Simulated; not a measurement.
# Current against voltage: C2, between In atomic chains, part 2 of 2

Wanted: I(V), the voltage drop and T(E, V).

DFT PBE, plane waves, PAW; relaxation of a junction, electrodes held but for their tips (the session's first sound run).

So far. Step 2 (Relaxing the junction): The largest force component on a free atom ends at 0.014 eV/Å, under the limit of 0.07. The apex atoms end 5.42 Å apart, and their nearest bridge atoms lie at 2.09 Å (In–C) and 2.09 Å (In–C).

## 3. Current against voltage

This step: DFT PBE, plane waves, PAW; current against voltage, self-consistent under bias.

Vacuum beyond both ends lets the two leads hold different Fermi levels, and the density is solved anew at each bias. Each lead has 15 atoms, since a wire screens slowly.

input.yaml reads:

```yaml
crystal:
  lattice:
    - [6.0, 0.0, 0.0]
    - [0.0, 6.0, 0.0]
    - [0.0, 0.0, 99.192]
  atoms:
    - { symbol: In, position: [0.5, 0.5, 2.0e-10] }
    - { symbol: In, position: [0.5, 0.5, 0.0287321557] }
    - { symbol: In, position: [0.5, 0.5, 0.0574643117] }
    - { symbol: In, position: [0.5, 0.5, 0.0861964672] }
    - { symbol: In, position: [0.5, 0.5, 0.1149286232] }
    - { symbol: In, position: [0.5, 0.5, 0.1436607792] }
    - { symbol: In, position: [0.5, 0.5, 0.1723929347] }
    - { symbol: In, position: [0.5, 0.5, 0.2011250907] }
    - { symbol: In, position: [0.5, 0.5, 0.2298572467] }
    - { symbol: In, position: [0.5, 0.5, 0.2585894022] }
    - { symbol: In, position: [0.5, 0.5, 0.2873215582] }
    - { symbol: In, position: [0.5, 0.5, 0.3160537142] }
    - { symbol: In, position: [0.5, 0.5, 0.3447858697] }
    - { symbol: In, position: [0.5, 0.5, 0.3733835225] }
    - { symbol: In, position: [0.5, 0.5, 0.4020891773] }
    - { symbol: C, position: [0.5, 0.5, 0.4231877413] }
    - { symbol: C, position: [0.5, 0.5, 0.4356718442] }
    - { symbol: In, position: [0.5, 0.5, 0.4567704081] }
    - { symbol: In, position: [0.5, 0.5, 0.4854760629] }
    - { symbol: In, position: [0.5, 0.5, 0.5140737157] }
    - { symbol: In, position: [0.5, 0.5, 0.5428058712] }
    - { symbol: In, position: [0.5, 0.5, 0.5715380272] }
    - { symbol: In, position: [0.5, 0.5, 0.6002701832] }
    - { symbol: In, position: [0.5, 0.5, 0.6290023387] }
    - { symbol: In, position: [0.5, 0.5, 0.6577344947] }
    - { symbol: In, position: [0.5, 0.5, 0.6864666507] }
    - { symbol: In, position: [0.5, 0.5, 0.7151988062] }
    - { symbol: In, position: [0.5, 0.5, 0.7439309622] }
    - { symbol: In, position: [0.5, 0.5, 0.7726631182] }
    - { symbol: In, position: [0.5, 0.5, 0.8013952737] }
    - { symbol: In, position: [0.5, 0.5, 0.8301274297] }
    - { symbol: In, position: [0.5, 0.5, 0.8588595852] }
kpoints:
  mp_grid: { grid: [1, 1, 1] }
scf:
  occupations: { method: fermi_dirac, width: 0.1 }
hamiltonian:
  xc: pbe
output:
  current_voltage:
    leads: [[8, 9], [22, 23]]
    bias: [0.3, 0.6, 1.0, 1.5]
    electrode_ends: [14, 17]
    kmesh: [1, 1]
  write_potential: true
  write_density: true
  volumetric_format: npy
basis:
  ecutwfc: "340 eV"
```

On the command line:

```
dft run input.yaml --threads 4 --pin off --max-ram 16384MiB --backend cpu --events-out ev --progress --plain --runs-dir out
```

Numbers of over 12 decimals in the logs are rounded to 6 here.

What it wrote:

```text
[...]
Crystal: 32 atoms, lattice volume = 3570.912 Å³
Basis set: ecut = 340 eV, 50599 PW (Γ)
Bands: 239, of which v1, the nominal top of the filled ones, is band 199 counted from 1 (198 counted from 0)
Symmetry: 16 space group operations
[...]
k-points: 1
[...]
SCF iter   1: F=—  HF=-168394.742315 eV  |F-HF|=—  |Δ(HF+E_count)|=         —  Δρ=3.73e-3  dr2=1.21e2  ethr=1.77e-3  ⟨swp⟩=5.0  Hψ=791  notcnv=0
[...]
SCF iter  14: F=-168394.060620 eV  HF=-168394.060620 eV  |F-HF|=3.82e-8  |Δ(HF+E_count)|=   5.53e-8  Δρ=6.07e-7  dr2=6.41e-8  ethr=2.51e-11  ⟨swp⟩=5.0  Hψ=637  notcnv=0
SCF 1 converged in 14 iterations: F = -168394.060620 eV  dr2 = 6.41e-8
[...]
bias +0 V, iteration  1: dr2 1.25e0 eV, mean Fermi level 0.0195 eV
bias +0 V, iteration  2: dr2 1.68e-1 eV, mean Fermi level 0.0064 eV
bias +0 V, iteration  3: dr2 1.16e-1 eV, mean Fermi level 0.0096 eV
bias +0 V, iteration  4: dr2 2.46e-2 eV, mean Fermi level 0.0061 eV
bias +0 V, iteration  5: dr2 5.79e-3 eV, mean Fermi level 0.0075 eV
bias +0 V, iteration  6: dr2 1.07e-3 eV, mean Fermi level 0.0070 eV
bias +0 V, iteration  7: dr2 1.48e-4 eV, mean Fermi level 0.0072 eV
bias +0 V, iteration  8: dr2 3.46e-5 eV, mean Fermi level 0.0070 eV
bias +0 V, iteration  9: dr2 8.75e-6 eV, mean Fermi level 0.0071 eV
bias +0 V, iteration 10: dr2 6.29e-7 eV, mean Fermi level 0.0071 eV
bias +0 V, iteration 11: dr2 1.32e-6 eV, mean Fermi level 0.0071 eV
bias +0 V, iteration 12: dr2 2.23e-7 eV, mean Fermi level 0.0071 eV
bias +0 V, iteration 13: dr2 2.54e-7 eV, mean Fermi level 0.0071 eV
bias +0 V, iteration 14: dr2 4.83e-8 eV, mean Fermi level 0.0071 eV
bias +0.3 V, iteration  1: dr2 2.24e2 eV, mean Fermi level 0.0298 eV
bias +0.3 V, iteration  2: dr2 2.44e1 eV, mean Fermi level 0.0070 eV
bias +0.3 V, iteration  3: dr2 1.15e0 eV, mean Fermi level 0.0201 eV
bias +0.3 V, iteration  4: dr2 2.60e-1 eV, mean Fermi level 0.0160 eV
bias +0.3 V, iteration  5: dr2 2.85e-2 eV, mean Fermi level 0.0168 eV
bias +0.3 V, iteration  6: dr2 2.28e-2 eV, mean Fermi level 0.0160 eV
bias +0.3 V, iteration  7: dr2 4.23e-3 eV, mean Fermi level 0.0166 eV
bias +0.3 V, iteration  8: dr2 2.65e-3 eV, mean Fermi level 0.0161 eV
bias +0.3 V, iteration  9: dr2 6.97e-4 eV, mean Fermi level 0.0165 eV
bias +0.3 V, iteration 10: dr2 4.15e-4 eV, mean Fermi level 0.0164 eV
bias +0.3 V, iteration 11: dr2 1.10e-4 eV, mean Fermi level 0.0164 eV
bias +0.3 V, iteration 12: dr2 3.52e-5 eV, mean Fermi level 0.0164 eV
bias +0.3 V, iteration 13: dr2 9.50e-6 eV, mean Fermi level 0.0164 eV
bias +0.3 V, iteration 14: dr2 7.12e-6 eV, mean Fermi level 0.0164 eV
bias +0.3 V, iteration 15: dr2 1.74e-6 eV, mean Fermi level 0.0164 eV
bias +0.3 V, iteration 16: dr2 2.11e-7 eV, mean Fermi level 0.0164 eV
bias +0.3 V, iteration 17: dr2 6.29e-8 eV, mean Fermi level 0.0164 eV
bias +0.6 V, iteration  1: dr2 3.15e1 eV, mean Fermi level 0.0377 eV
bias +0.6 V, iteration  2: dr2 9.54e0 eV, mean Fermi level 0.0203 eV
bias +0.6 V, iteration  3: dr2 4.39e0 eV, mean Fermi level 0.0284 eV
bias +0.6 V, iteration  4: dr2 4.20e-1 eV, mean Fermi level 0.0224 eV
bias +0.6 V, iteration  5: dr2 1.56e-2 eV, mean Fermi level 0.0243 eV
bias +0.6 V, iteration  6: dr2 7.68e-3 eV, mean Fermi level 0.0235 eV
bias +0.6 V, iteration  7: dr2 7.41e-3 eV, mean Fermi level 0.0243 eV
bias +0.6 V, iteration  8: dr2 1.08e-3 eV, mean Fermi level 0.0240 eV
bias +0.6 V, iteration  9: dr2 5.17e-3 eV, mean Fermi level 0.0241 eV
bias +0.6 V, iteration 10: dr2 1.15e-3 eV, mean Fermi level 0.0240 eV
bias +0.6 V, iteration 11: dr2 3.37e-4 eV, mean Fermi level 0.0240 eV
bias +0.6 V, iteration 12: dr2 1.00e-5 eV, mean Fermi level 0.0239 eV
bias +0.6 V, iteration 13: dr2 4.54e-6 eV, mean Fermi level 0.0240 eV
bias +0.6 V, iteration 14: dr2 4.31e-6 eV, mean Fermi level 0.0240 eV
bias +0.6 V, iteration 15: dr2 3.07e-7 eV, mean Fermi level 0.0240 eV
bias +0.6 V, iteration 16: dr2 1.15e-7 eV, mean Fermi level 0.0240 eV
bias +0.6 V, iteration 17: dr2 3.09e-8 eV, mean Fermi level 0.0240 eV
bias +1 V, iteration  1: dr2 3.10e0 eV, mean Fermi level 0.0379 eV
bias +1 V, iteration  2: dr2 9.54e-1 eV, mean Fermi level 0.0277 eV
bias +1 V, iteration  3: dr2 9.53e-1 eV, mean Fermi level 0.0286 eV
bias +1 V, iteration  4: dr2 1.30e0 eV, mean Fermi level 0.0260 eV
bias +1 V, iteration  5: dr2 1.73e-1 eV, mean Fermi level 0.0269 eV
bias +1 V, iteration  6: dr2 6.90e-2 eV, mean Fermi level 0.0255 eV
bias +1 V, iteration  7: dr2 1.00e-2 eV, mean Fermi level 0.0254 eV
bias +1 V, iteration  8: dr2 2.84e-3 eV, mean Fermi level 0.0249 eV
bias +1 V, iteration  9: dr2 6.98e-3 eV, mean Fermi level 0.0260 eV
bias +1 V, iteration 10: dr2 2.94e-3 eV, mean Fermi level 0.0249 eV
bias +1 V, iteration 11: dr2 3.65e-4 eV, mean Fermi level 0.0252 eV
bias +1 V, iteration 12: dr2 7.07e-5 eV, mean Fermi level 0.0251 eV
bias +1 V, iteration 13: dr2 1.76e-4 eV, mean Fermi level 0.0250 eV
bias +1 V, iteration 14: dr2 3.85e-5 eV, mean Fermi level 0.0251 eV
bias +1 V, iteration 15: dr2 2.72e-6 eV, mean Fermi level 0.0250 eV
bias +1 V, iteration 16: dr2 6.94e-6 eV, mean Fermi level 0.0250 eV
bias +1 V, iteration 17: dr2 8.00e-6 eV, mean Fermi level 0.0250 eV
bias +1 V, iteration 18: dr2 1.65e-6 eV, mean Fermi level 0.0250 eV
bias +1 V, iteration 19: dr2 6.03e-7 eV, mean Fermi level 0.0250 eV
bias +1 V, iteration 20: dr2 4.29e-7 eV, mean Fermi level 0.0250 eV
bias +1 V, iteration 21: dr2 2.17e-7 eV, mean Fermi level 0.0250 eV
bias +1 V, iteration 22: dr2 1.28e-7 eV, mean Fermi level 0.0250 eV
bias +1 V, iteration 23: dr2 7.35e-9 eV, mean Fermi level 0.0250 eV
bias +1.5 V, iteration  1: dr2 4.59e0 eV, mean Fermi level 0.0304 eV
bias +1.5 V, iteration  2: dr2 4.51e1 eV, mean Fermi level 0.0203 eV
bias +1.5 V, iteration  3: dr2 4.05e0 eV, mean Fermi level 0.0243 eV
bias +1.5 V, iteration  4: dr2 5.61e-1 eV, mean Fermi level 0.0225 eV
bias +1.5 V, iteration  5: dr2 9.27e-2 eV, mean Fermi level 0.0196 eV
bias +1.5 V, iteration  6: dr2 4.40e-2 eV, mean Fermi level 0.0182 eV
bias +1.5 V, iteration  7: dr2 7.18e-2 eV, mean Fermi level 0.0181 eV
bias +1.5 V, iteration  8: dr2 7.86e-2 eV, mean Fermi level 0.0181 eV
bias +1.5 V, iteration  9: dr2 2.94e-2 eV, mean Fermi level 0.0178 eV
bias +1.5 V, iteration 10: dr2 2.94e-2 eV, mean Fermi level 0.0171 eV
bias +1.5 V, iteration 11: dr2 1.10e-2 eV, mean Fermi level 0.0169 eV
bias +1.5 V, iteration 12: dr2 9.44e-3 eV, mean Fermi level 0.0166 eV
bias +1.5 V, iteration 13: dr2 8.18e-4 eV, mean Fermi level 0.0161 eV
bias +1.5 V, iteration 14: dr2 9.11e-4 eV, mean Fermi level 0.0163 eV
bias +1.5 V, iteration 15: dr2 1.12e-3 eV, mean Fermi level 0.0162 eV
bias +1.5 V, iteration 16: dr2 2.13e-4 eV, mean Fermi level 0.0161 eV
bias +1.5 V, iteration 17: dr2 5.67e-4 eV, mean Fermi level 0.0160 eV
bias +1.5 V, iteration 18: dr2 2.58e-4 eV, mean Fermi level 0.0161 eV
bias +1.5 V, iteration 19: dr2 2.14e-5 eV, mean Fermi level 0.0160 eV
bias +1.5 V, iteration 20: dr2 1.06e-5 eV, mean Fermi level 0.0160 eV
bias +1.5 V, iteration 21: dr2 6.52e-6 eV, mean Fermi level 0.0160 eV
bias +1.5 V, iteration 22: dr2 1.07e-5 eV, mean Fermi level 0.0160 eV
bias +1.5 V, iteration 23: dr2 2.20e-6 eV, mean Fermi level 0.0160 eV
bias +1.5 V, iteration 24: dr2 6.71e-7 eV, mean Fermi level 0.0160 eV
bias +1.5 V, iteration 25: dr2 1.81e-6 eV, mean Fermi level 0.0160 eV
bias +1.5 V, iteration 26: dr2 1.00e-6 eV, mean Fermi level 0.0160 eV
bias +1.5 V, iteration 27: dr2 5.51e-7 eV, mean Fermi level 0.0160 eV
bias +1.5 V, iteration 28: dr2 1.04e-7 eV, mean Fermi level 0.0160 eV
bias +1.5 V, iteration 29: dr2 3.12e-8 eV, mean Fermi level 0.0160 eV
transmission: 8 of 61 steps passed
transmission: 16 of 61 steps passed
[...]
transmission: 62 of 62 steps passed
WARN: The output density's exchange-correlation potential varies sharply where the density is thin. Do not read a vacuum level from v_tot or v_xc, or from such a field of the output density. On a cell that repeats whose density bears no net charge and no dipole along the vacuum's axis use v_es (v_loc + v_h of the components); under efield.dipole_correction with no amplitude use v_es + v_field, which holds any externa [...]
SCF converged after 14 iterations
Free energy (F): -168394.060620 eV
[...]
Internal energy: -168392.017964 eV  (E = F + TS)
E sigma→0 (E₀):  -168393.039292 eV
Entropy (-TS):   -2.042656 eV (-63.833 meV/atom)
Fermi energy:    0.038596 eV
[...]
--- Band table (eV) ---
  k-point 0: bands = [... 195 lower, -0.0728, -0.0728, -0.0017, -0.0017, 0.0297, 0.0297, 0.1248, 0.1248, ... 36 higher]
--- Current–voltage curve ---
  leads      : [8, 9] from 0.00 to 34.20 and [22, 23] from 50.99 to 85.19 Å, reservoirs outside 21.76 and 63.43
  electrodes : end at 39.88 and 45.31 Å
  density    : 397 bands, filled at a thermal energy of 2.585e-2 eV; current at 300 K
  bias (V)   current (A)   every other point   every other energy   edges, levels   drop (V)   electrons moved   misfit (meV)   iterations
        +0      0.0000e0                   -             0.0000e0        0.0000e0     +0.000            0.00e0            8.6   14
      +0.3     2.6252e-5                   -            2.6293e-5      2.3865e-13     +0.189           6.86e-3           14.6   17
[...]
+1     3.3512e-5                   -            3.3514e-5      1.0308e-12     +0.904           3.54e-2           31.8   23
[...]
At 0 V the conductance is 1.1865e-4 S, 3.2960e14 S/m².
```

Elapsed: 15 min, on 4 threads of Arm Neoverse V2, shared host; peak memory 5.2 GiB; 57 min of CPU time.

Numbers from this step:

```
conductance at zero bias    : 1.531 G₀
current at the highest bias : 38.66 μA
largest misfit of the leads : 31.82 meV
```

Cell area 36.000 Å^2. Table of current through one cell by bias:

| bias (V) | current through one cell (μA) |
| --- | --- |
| 0.000 | 0 |
| 0.300 | 26.3 |
| 0.600 | 27.5 |
| 1.000 | 33.5 |
| 1.500 | 38.7 |

Bias 0 V. Transmission and channels at 0 V against energy, zero at the mean Fermi level:

| energy (eV) | transmission | channels, lower lead | channels, upper lead |
| --- | --- | --- | --- |
| -0.259 | 0.0793 | 1 | 1 |
| -0.233 | 0.0793 | 1 | 1 |
| -0.207 | 0.0792 | 1 | 1 |
| -0.181 | 0.0912 | 3 | 3 |
| -0.155 | 0.312 | 3 | 3 |
| -0.129 | 0.753 | 3 | 3 |
| -0.103 | 1.21 | 3 | 3 |
| -0.078 | 1.48 | 3 | 3 |
| -0.052 | 1.59 | 3 | 3 |
| -0.026 | 1.61 | 3 | 3 |
| 0.000 | 1.58 | 3 | 3 |
| 0.026 | 1.54 | 3 | 3 |
| 0.052 | 1.48 | 3 | 3 |
| 0.078 | 1.43 | 3 | 3 |
| 0.103 | 1.38 | 3 | 3 |
| 0.129 | 1.33 | 3 | 3 |
| 0.155 | 1.29 | 3 | 3 |
| 0.181 | 1.26 | 3 | 3 |
| 0.207 | 1.24 | 3 | 3 |
| 0.233 | 1.22 | 3 | 3 |
| 0.259 | 1.20 | 3 | 3 |

Bias 0.6 V. Table of transmission and channels at 0.6 V by energy, zero at the mean Fermi level:

| energy (eV) | transmission | channels, lower lead | channels, upper lead |
| --- | --- | --- | --- |
| -0.569 | 0.0772 | 1 | 1 |
| -0.517 | 0.0774 | 1 | 1 |
| -0.491 | 0.0776 | 1 | 1 |
| -0.439 | 0.0777 | 1 | 3 |
| -0.414 | 0.0778 | 1 | 3 |
| -0.362 | 0.0779 | 1 | 3 |
| -0.336 | 0.0779 | 1 | 3 |
| -0.284 | 0.0779 | 1 | 3 |
| -0.259 | 0.0779 | 1 | 3 |
| -0.207 | 0.0778 | 1 | 3 |
| -0.181 | 0.0778 | 1 | 3 |
| -0.129 | 0.0776 | 1 | 3 |
| -0.103 | 0.0776 | 1 | 3 |
| -0.052 | 0.0774 | 1 | 3 |
| -0.026 | 0.0773 | 1 | 3 |
| 0.000 | 0.0771 | 1 | 3 |
| 0.026 | 0.0770 | 1 | 3 |
| 0.052 | 0.0769 | 1 | 3 |
| 0.103 | 1.15 | 3 | 3 |
| 0.129 | 1.28 | 3 | 3 |
| 0.181 | 1.45 | 3 | 3 |
| 0.207 | 1.50 | 3 | 3 |
| 0.259 | 1.54 | 3 | 3 |
| 0.284 | 1.53 | 3 | 3 |
| 0.336 | 1.50 | 3 | 3 |
| 0.362 | 1.48 | 3 | 3 |
| 0.414 | 1.43 | 3 | 3 |
| 0.439 | 1.42 | 3 | 3 |
| 0.491 | 1.39 | 3 | 3 |
| 0.517 | 1.38 | 3 | 3 |
| 0.569 | 1.37 | 3 | 3 |

Bias 1.5 V. Transmission and channels at 1.5 V against energy, zero at the mean Fermi level:

| energy (eV) | transmission | channels, lower lead | channels, upper lead |
| --- | --- | --- | --- |
| -1.034 | 0 | 0 | 1 |
| -0.982 | 0 | 0 | 1 |
| -0.931 | 0 | 0 | 1 |
| -0.879 | 0 | 0 | 3 |
| -0.801 | 0.0452 | 1 | 3 |
| -0.750 | 0.0543 | 1 | 3 |
| -0.698 | 0.0600 | 1 | 3 |
| -0.646 | 0.0637 | 1 | 3 |
| -0.595 | 0.0665 | 1 | 3 |
| -0.543 | 0.0685 | 1 | 3 |
| -0.465 | 0.0706 | 1 | 3 |
| -0.414 | 0.0717 | 1 | 3 |
| -0.362 | 0.0725 | 1 | 3 |
| -0.310 | 0.0731 | 1 | 3 |
| -0.259 | 0.0736 | 1 | 3 |
| -0.207 | 0.0739 | 1 | 3 |
| -0.129 | 0.0743 | 1 | 3 |
| -0.078 | 0.0745 | 1 | 3 |
| -0.026 | 0.0746 | 1 | 3 |
| 0.000 | 0.0746 | 1 | 3 |
| 0.026 | 0.0746 | 1 | 3 |
| 0.078 | 0.0746 | 1 | 3 |
| 0.129 | 0.0745 | 1 | 3 |
| 0.207 | 0.0743 | 1 | 3 |
| 0.259 | 0.0741 | 1 | 3 |
| 0.310 | 0.0739 | 1 | 3 |
| 0.362 | 0.0737 | 1 | 3 |
| 0.414 | 0.0734 | 1 | 3 |
| 0.465 | 0.0731 | 1 | 3 |
| 0.543 | 1.63 | 3 | 3 |
| 0.595 | 1.76 | 3 | 3 |
| 0.646 | 1.79 | 3 | 3 |
| 0.672 | 1.79 | 3 | 3 |
| 0.698 | 1.78 | 3 | 3 |
| 0.750 | 1.77 | 3 | 3 |
| 0.801 | 1.74 | 3 | 3 |
| 0.879 | 1.70 | 3 | 3 |
| 0.931 | 1.67 | 3 | 3 |
| 0.982 | 1.64 | 3 | 3 |
| 1.034 | 1.62 | 3 | 3 |

The Hartree potential energy less that at 0 V, planar mean by z:

| z (Å) | 0.3 V (eV) | 0.6 V (eV) | 1 V (eV) | 1.5 V (eV) |
| --- | --- | --- | --- | --- |
| -5 | 0.0596 | 0.113 | 0.190 | 0.278 |
| 0 | 0.157 | 0.311 | 0.509 | 0.746 |
| 5 | 0.159 | 0.316 | 0.516 | 0.757 |
| 10 | 0.153 | 0.309 | 0.510 | 0.754 |
| 15 | 0.118 | 0.269 | 0.468 | 0.724 |
| 20 | 0.0955 | 0.246 | 0.438 | 0.700 |
| 25 | 0.0915 | 0.251 | 0.448 | 0.709 |
| 30 | 0.0583 | 0.220 | 0.413 | 0.672 |
| 35 | 0.0936 | 0.256 | 0.447 | 0.690 |
| 40 | 0.0112 | 0.129 | 0.302 | 0.521 |
| 45 | -0.138 | -0.286 | -0.431 | -0.569 |
| 50 | -0.0765 | -0.247 | -0.447 | -0.705 |
| 55 | -0.0740 | -0.217 | -0.431 | -0.668 |
| 60 | -0.0812 | -0.248 | -0.437 | -0.693 |
| 65 | -0.0927 | -0.249 | -0.449 | -0.708 |
| 70 | -0.0830 | -0.231 | -0.431 | -0.688 |
| 75 | -0.127 | -0.265 | -0.458 | -0.713 |
| 80 | -0.139 | -0.280 | -0.476 | -0.732 |
| 85 | -0.139 | -0.279 | -0.474 | -0.726 |
| 90 | -0.0499 | -0.114 | -0.180 | -0.270 |

The electron density less that at 0 V, planar mean (0.3 V) oscillates, so the rows of the table below give means over windows of 5 Å about each position, cut where the curve ends. Its first 14 maxima inside the range that stand out by 2 % of the span (Å: e/Å³): -1.3: 6.0e-5, 1.0: 2.6e-5, 12.9: 2.1e-5, 15.2: 4.8e-5, 17.9: 1.8e-5, 20.2: 5.7e-5, 22.2: 1.2e-4, 24.8: 1.5e-4, 27.5: 1.4e-4, 29.8: 1.2e-4, 32.5: 1.4e-4, 35.1: 1.8e-4, 37.4: 2.3e-4, 39.4: 1.2e-4. Its first 14 minima: 0.3: 1.2e-5, 2.3: -6.2e-6, 13.9: -3.9e-6, 16.9: -6.8e-5, 18.5: -9.6e-5, 21.2: -9.6e-5, 23.8: -1.1e-4, 26.5: -9.3e-5, 28.5: -1.5e-4, 31.5: -1.3e-4, 33.5: -1.3e-4, 36.1: -1.2e-4, 38.4: -1.4e-4, 39.7: 8.4e-5.

Electron density less that at 0 V, planar mean against z; means over each step:

| z (Å) | 0.3 V (e/Å³) | 0.6 V (e/Å³) | 1 V (e/Å³) | 1.5 V (e/Å³) |
| --- | --- | --- | --- | --- |
| -5 | 3.9e-6 | 9.0e-6 | 1.6e-5 | 2.5e-5 |
| 0 | 2.6e-5 | 5.3e-5 | 8.5e-5 | 1.2e-4 |
| 5 | 6.9e-7 | 2.8e-7 | -3.5e-7 | -1.8e-6 |
| 10 | 6.1e-6 | 7.4e-6 | 8.4e-6 | 6.7e-6 |
| 15 | -4.1e-6 | -5.0e-6 | -3.3e-6 | -2.8e-7 |
| 20 | 9.1e-7 | -1.7e-6 | -5.7e-6 | -7.4e-6 |
| 25 | 9.1e-6 | 1.1e-5 | 1.3e-5 | 1.3e-5 |
| 30 | -2.0e-5 | -1.8e-5 | -1.7e-5 | -8.5e-6 |
| 35 | 3.0e-5 | 3.4e-5 | 2.9e-5 | 2.1e-5 |
| 40 | -7.4e-6 | 1.8e-5 | 5.8e-5 | 1.0e-4 |
| 45 | -4.1e-5 | -7.5e-5 | -1.1e-4 | -1.3e-4 |
| 50 | 2.9e-5 | 2.3e-5 | 3.0e-5 | 2.0e-5 |
| 55 | 5.3e-6 | 2.3e-5 | -1.3e-6 | 2.1e-5 |
| 60 | -8.2e-7 | -1.3e-5 | -4.1e-7 | -1.7e-5 |
| 65 | -1.9e-5 | -1.7e-5 | -2.0e-5 | -3.2e-5 |
| 70 | 2.1e-5 | 2.0e-5 | 1.9e-5 | 1.9e-5 |
| 75 | -6.3e-6 | -3.4e-6 | -1.3e-7 | 2.2e-6 |
| 80 | -3.0e-6 | -6.8e-6 | -6.8e-6 | -6.2e-6 |
| 85 | -2.3e-5 | -4.5e-5 | -8.0e-5 | -1.2e-4 |
| 90 | -5.7e-6 | -1.3e-5 | -1.7e-5 | -2.5e-5 |

By hand: at 1.5 V the window reaches from -0.75 to 0.75 eV, and the mean transmission a spin over it is 0.340. With sharp Fermi edges I = G0 × V × T̄ = 77.48 μS × 1.5 V × 0.340 = 39.5 μA, against 38.7 μA from the program at 300 K.

The zero-bias conductance is 1.53 G₀; current over voltage goes 1.13 at +0.3 V, 0.592 at +0.6 V, 0.433 at +1 V and 0.333 at +1.5 V in the same unit. The leads' misfit reaches 32 meV.

## 4. Outcome

```
conductance at zero bias : 1.53 G₀
current at +0.3 V        : 26.3 μA
current at +0.6 V        : 27.5 μA
current at +1 V          : 33.5 μA
current at +1.5 V        : 38.7 μA
```

The junction conducts 1.53 G₀ at zero bias and carries 38.7 μA at 1.50 V. At 1.50 V the current is 0.22 times what the zero-bias conductance would give; over all biases of the sweep that ratio lies between 0.22 and 0.74. Of the 1.50 V, 1.42 V drops at the junction and the rest at the reservoirs. A wire screens slowly, so the current depends on the leads' length and the box width; neither was converged here. Transport is coherent and elastic here: the atoms are frozen, so scattering by vibrations plays no part. A cutoff under the files' recommended one was taken to save time; its effect on T(E) was not tested here.

[Logs are printed without paths, hosts, clocks, repeated set-up lines and the standing remarks that a program may print on its own settings, such as how far it seeks lower states.]

[Hosts, paths, dates, database ids (printed as entryN), source tags and the programs' standing remarks are cut or masked in the printed files.]
